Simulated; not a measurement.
# Simulated STM of Au(100)-p(2x2)-La surface alloy, part 2 of 2

Wanted: filled- and empty-state images of Au(100)-p(2x2)-La surface alloy.

Plane-wave DFT, PBE-D3(BJ), built-in PAW (the session's first sound run).

So far, work function, upper face (eV): step 2 (relaxation) 3.37; step 3 (images and spectra) 3.35.

## (4) Another functional: hamiltonian.xc = "r2scan"

This step: plane-wave DFT, r2SCAN, built-in PAW; Tersoff-Hamann images, but for the change named below.

The geometry is kept and the functional is r2SCAN; other changes against the main runs: but for the change named below files, cutoff 420 → 500 and no dispersion term, which doesn't act on the electrons.

input.yaml reads:

```yaml
crystal:
  lattice:
    - [5.7699913345, 0.0, 0.0]
    - [0.0, 5.7699913345, 0.0]
    - [0.0, 0.0, 24.556]
  atoms:
    - { symbol: Au, position: [0.25, 0.25, 0.346147581] }
    - { symbol: Au, position: [0.25, 0.75, 0.346147581] }
    - { symbol: Au, position: [0.75, 0.25, 0.346147581] }
    - { symbol: Au, position: [0.75, 0.75, 0.346147581] }
    - { symbol: Au, position: [0.0, 0.0, 0.4292230005] }
    - { symbol: Au, position: [0.0, 0.5, 0.4292230005] }
    - { symbol: Au, position: [0.5, 0.0, 0.4292230005] }
    - { symbol: Au, position: [0.5, 0.5, 0.4292230005] }
    - { symbol: Au, position: [0.2521020773, 0.2521020773, 0.5147743235] }
    - { symbol: Au, position: [0.2521020773, 0.7478979227, 0.5147743235] }
    - { symbol: Au, position: [0.7478979227, 0.2521020773, 0.5147743235] }
    - { symbol: Au, position: [0.7478979227, 0.7478979227, 0.5147743235] }
    - { symbol: Au, position: [0.0, 0.0, 0.6049357255] }
    - { symbol: Au, position: [0.0, 0.5, 0.6009286747] }
    - { symbol: Au, position: [0.5, 0.0, 0.6009286747] }
    - { symbol: La, position: [0.5, 0.5, 0.6211952491] }
kpoints:
  mp_grid: { grid: [10, 10, 1] }
hamiltonian:
  xc: r2scan
scf:
  occupations: { method: fermi_dirac, width: 0.05 }
  convergence: { dr2_threshold: 1.0e-09 }
  n_extra_bands: 31
efield:
  axis: 3
  dipole_correction: true
  ramp_position: 0.97
  ramp_width: 0.06
output:
  band_densities: [{ e_range: [-1.0, 0] }, { e_range: [0, 1.0] }]
  write_potential: true
  write_density: true
  volumetric_format: npy
```

The run is started by

```bash
> dft run input.yaml --threads 4 --pin off --max-ram 12288MiB --backend cpu --events-out ev --progress --plain --runs-dir out
```

Run time: 4.1 min. Hardware: 4 threads of Intel Xeon Platinum 8223CL at 3.00GHz (Skylake/Cascade Lake), shared host; peak memory 7 GiB.

This step gave:

| Item | Value |
| --- | --- |
| energy at zero smearing | -203715.6837 eV |
| work function, upper face | 3.352 eV |
| work function, lower face | 5.114 eV |
| dipole along the normal | 0.3241 e·Å |
| decay constant at -1 V | 1.060 Å⁻¹ |
| decay constant at +1 V | 0.9733 Å⁻¹ |
| step between the vacuum levels | -1.762 eV |

Tip height over the top atom over a1 and a2. Constant current at the density 2.754e-04 e/Å^3, sample bias -1 V.

Ten even steps from '0' (2.51 Å) to '9' (3.18 Å):
```
66667778999999988776666
66667778899999988776666
66666778899999887776666
66666777888888877776666
77776777778887777767777
77777666667777666677777
88877766655555566677788
88887765544444456677888
99988765432223345678899
99988765321111345778999
99998765310001245788999
99998765310001245788999
99998765321001245788999
99988765422112345678999
99887765443333456678889
88877766555555556677888
77777666666666666677777
77777667777777777677777
77666777788888877766677
66666777889998887776666
66666778899999988776666
66667778999999988776666
66667778999999988776666
```
Columns: a1 from 0 to 0.978; rows upwards: a2 from 0 to 0.978.

Tip height over the top atom over a1 and a2. Constant current at the density 2.972e-04 e/Å^3, sample bias +1 V.

Values in Å, 12 rows by 16 columns, each cell a mean:
```
2.90 2.90 2.90 2.92 2.96 3.03 3.08 3.12 3.12 3.09 3.05 2.98 2.93 2.90 2.90 2.90
2.90 2.90 2.90 2.92 2.96 3.01 3.07 3.10 3.11 3.08 3.03 2.98 2.93 2.90 2.90 2.90
2.93 2.92 2.92 2.93 2.96 3.00 3.04 3.07 3.07 3.05 3.01 2.97 2.94 2.92 2.92 2.93
3.00 2.99 2.98 2.98 2.98 2.99 3.00 3.02 3.02 3.01 2.99 2.98 2.98 2.98 2.99 3.00
3.07 3.07 3.06 3.04 3.02 2.99 2.96 2.94 2.94 2.96 2.98 3.01 3.03 3.05 3.07 3.07
3.12 3.11 3.10 3.08 3.04 2.99 2.94 2.89 2.88 2.92 2.97 3.03 3.07 3.09 3.11 3.12
3.11 3.11 3.09 3.07 3.04 2.99 2.94 2.90 2.89 2.93 2.97 3.02 3.06 3.09 3.10 3.11
3.06 3.05 3.04 3.02 3.01 2.99 2.97 2.96 2.96 2.97 2.98 3.00 3.02 3.03 3.05 3.05
2.98 2.97 2.97 2.96 2.97 2.99 3.01 3.03 3.03 3.02 3.00 2.98 2.96 2.96 2.97 2.97
2.91 2.91 2.91 2.92 2.95 3.00 3.05 3.08 3.08 3.06 3.02 2.97 2.93 2.91 2.91 2.91
2.90 2.90 2.90 2.92 2.96 3.02 3.07 3.11 3.11 3.09 3.04 2.98 2.93 2.90 2.89 2.90
2.90 2.90 2.90 2.92 2.96 3.03 3.08 3.12 3.12 3.10 3.05 2.98 2.93 2.90 2.90 2.90
```
Columns: a1 from 0 to 0.978; rows upwards: a2 from 0 to 0.978.

The work function comes to 3.35 eV, +0.00 eV from the first level.

## (5) Another functional: hamiltonian.xc = "lda"

This step: plane-wave DFT, LDA, built-in PAW; Tersoff-Hamann images, but for the change named below.

The geometry is kept and the functional is LDA; other changes against the main runs: but for the change named below files and no dispersion term, which doesn't act on the electrons.

Edit input.yaml of step 4 so:

```diff
@@ -25,3 +25,3 @@
 hamiltonian:
-  xc: r2scan
+  xc: lda
 scf:
```

Elapsed: 91 s, on 4 threads; peak memory 4.7 GiB; 5.9 min of CPU time.

This step gave:

| Property | Result |
| --- | --- |
| energy at zero smearing | -199047.2036 eV |
| work function, upper face | 3.681 eV |
| work function, lower face | 5.521 eV |
| dipole along the normal | 0.3384 e·Å |
| decay constant at -1 V | 1.085 Å⁻¹ |
| decay constant at +1 V | 0.9879 Å⁻¹ |
| step between the vacuum levels | -1.839 eV |

Tip height over the top atom over a1 and a2. Constant current at the density 2.520e-04 e/Å^3, sample bias -1 V.

Ten even steps from '0' (2.65 Å) to '9' (3.16 Å):
```
55566778999998776655
55566678899988766655
66666677888887766666
66666667777777666666
77666666666666666667
77776655544455566777
88877654333334567788
99887653211123567889
99987643100013467899
99987643100013467899
99987643100013467899
99887653211123567889
88877654333334567788
77776655544455566777
77666666666666666667
66666667777777666666
66666677888887766666
55566678899988766655
55566778999998776655
55566778999998776655
```
Columns: a1 from 0 to 0.95; rows upwards: a2 from 0 to 0.95.

Tip height over the top atom over a1 and a2. Constant current at the density 3.648e-04 e/Å^3, sample bias +1 V.

Ten even steps from '_' (2.90 Å) to '@' (3.10 Å):
```
__________::==**%%@@@@@@%%**==::________
__________::==**%%@@@@@@%%**==::________
__________::==**##@@@@@@##**==::________
________..::==++##%%%%%%##++==::..______
::::::::::--==++**##%%##**++==--::::::::
==============++**********++============
********++++++++++++++++++++++++++******
%%%%%%####****++==------==++****####%%%%
@@@@@@@@%%##**++--......--++**##%%@@@@@@
@@@@@@@@%%%%**++--..__..--++**%%%%@@@@@@
@@@@@@@@%%##**++--......--++**##%%@@@@@@
%%%%%%####****++==------==++****####%%%%
********++++++++++++++++++++++++++******
==============++**********++============
::::::::::--==++**##%%##**++==--::::::::
________..::==++##%%%%%%##++==::..______
__________::==**##@@@@@@##**==::________
__________::==**%%@@@@@@%%**==::________
__________::==**%%@@@@@@%%**==::________
__________::==**%%@@@@@@%%**==::________
```
Columns: a1 from 0 to 0.95; rows upwards: a2 from 0 to 0.95.

The work function comes to 3.68 eV, +0.33 eV from the first level.

## (6) Varying the input

This step: plane-wave DFT, PBE-D3(BJ), built-in PAW; Tersoff-Hamann images.

A run with a changed input: it repeats the earlier run that gave the images with kpoints.mp_grid.grid from [10, 10, 1] to [3, 3, 1]; its output block differs too.

Edit input.yaml of step 5 so:

```diff
@@ -23,5 +23,6 @@
 kpoints:
-  mp_grid: { grid: [10, 10, 1] }
+  mp_grid: { grid: [3, 3, 1] }
 hamiltonian:
-  xc: lda
+  xc: pbe
+  dispersion: d3bj
 scf:
```

It took 14 s on 4 threads; peak memory 2.1 GiB; 55 s of CPU time.

| quantity | this run | earlier run | difference |
| --- | --- | --- | --- |
| work function, upper face (eV) | 3.330 | 3.348 | -0.018 |
| work function, lower face (eV) | 5.020 | 5.097 | -0.078 |
| dipole along the normal (e·Å) | 0.3109 | 0.3219 | -0.011 |
| decay constant at -1 V (Å⁻¹) | 0.9959 | 1.029 | -0.033 |
| corrugation at -1 V, setpoint from 3 Å (Å) | 0.2168 | 0.5380 | -0.32 |
| decay constant at +1 V (Å⁻¹) | 0.9434 | 0.9170 | 0.026 |
| corrugation at +1 V, setpoint from 3 Å (Å) | 0.6909 | 0.2223 | 0.47 |

What moves beyond 0.01 in its unit (for the dipole 0.5 % and 5e-5 e·Å, for corrugations under 0.1 Å a tenth of their size): corrugation at +1 V, setpoint from 3 Å (+0.469 Å), corrugation at -1 V, setpoint from 3 Å (-0.321 Å), work function, lower face (-0.0778 eV), dipole along the normal (-0.011 e·Å) and decay constant at -1 V (-0.0334 Å⁻¹), among others.

The change shows in the results, which are not taken further.

## (7) Varying the input

An input spoilt on purpose, to show how the run answers: it repeats the earlier run that gave the images with scf.max_iter to 2; its output block differs too.

Edit input.yaml of step 6 so:

```diff
@@ -23,3 +23,3 @@
 kpoints:
-  mp_grid: { grid: [3, 3, 1] }
+  mp_grid: { grid: [10, 10, 1] }
 hamiltonian:
@@ -31,2 +31,3 @@
   n_extra_bands: 31
+  max_iter: 2
 efield:
```

Elapsed: 52 s, on 4 threads; peak memory 3.8 GiB.

The run stopped without converging, so none of its numbers is a property of the system.

The program's message: “Error: did not converge after 2 iterations: dr2 = 4.17e-1 (threshold 1.00e-9), under the density mixer `msr1`, which `scf.mixing.algorithm: auto` chose by the deck's other keys (type `scf.mixing.algor …”

The fault put into the input: too few SCF iterations.

## (8) Summary of results

```json
{
 "work function": "3.35 eV",
 "filled states, sample bias -0.3 V, setpoint the mean density at 3 Å": "corrugation 0.61 Å, highest over Au",
 "filled states, sample bias -0.3 V, setpoint the mean density at 4.5 Å": "corrugation 0.60 Å, highest over Au",
 "filled states, sample bias -1 V, setpoint the mean density at 3 Å": "corrugation 0.54 Å, highest over Au",
 "filled states, sample bias -1 V, setpoint the mean density at 4.5 Å": "corrugation 0.36 Å, highest over Au",
 "filled states, sample bias -2 V, setpoint the mean density at 3 Å": "corrugation 0.54 Å, highest over Au",
 "filled states, sample bias -2 V, setpoint the mean density at 4.5 Å": "corrugation 0.36 Å, highest over Au",
 "empty states, sample bias +0.3 V, setpoint the mean density at 3 Å": "corrugation 0.62 Å, highest over Au",
 "empty states, sample bias +0.3 V, setpoint the mean density at 4.5 Å": "corrugation 0.56 Å, highest over Au",
 "empty states, sample bias +1 V, setpoint the mean density at 3 Å": "corrugation 0.22 Å, highest over Au",
 "empty states, sample bias +1 V, setpoint the mean density at 4.5 Å": "corrugation 0.12 Å, highest over Au",
 "empty states, sample bias +2 V, setpoint the mean density at 3 Å": "corrugation 1.4 Å, highest over La",
 "empty states, sample bias +2 V, setpoint the mean density at 4.5 Å": "corrugation 0.86 Å, highest over La"
}
```

The bright spots lie over Au in the filled states and over Au or, by bias and height, over La in the empty states, with corrugations from 0.12 to 1.4 Å. Between 3 and 5 Å the density falls as exp(−2κz) with κ from 0.70 to 1.06 Å⁻¹, so the current drops by a factor of 4.1 to 8.3 per ångström. The Tersoff-Hamann model takes an s-wave tip and leaves out forces between tip and sample. The in-plane cell was held at the value typed in, not relaxed. Spin-orbit coupling is left out, which matters for the bands of elements this heavy.

[Logs are printed without paths, hosts, clocks, repeated set-up lines and the standing remarks that a program may print on its own settings, such as how far it seeks lower states.]

[Hosts, paths, dates, database ids (printed as entryN), source tags and the programs' standing remarks are cut or masked in the printed files.]
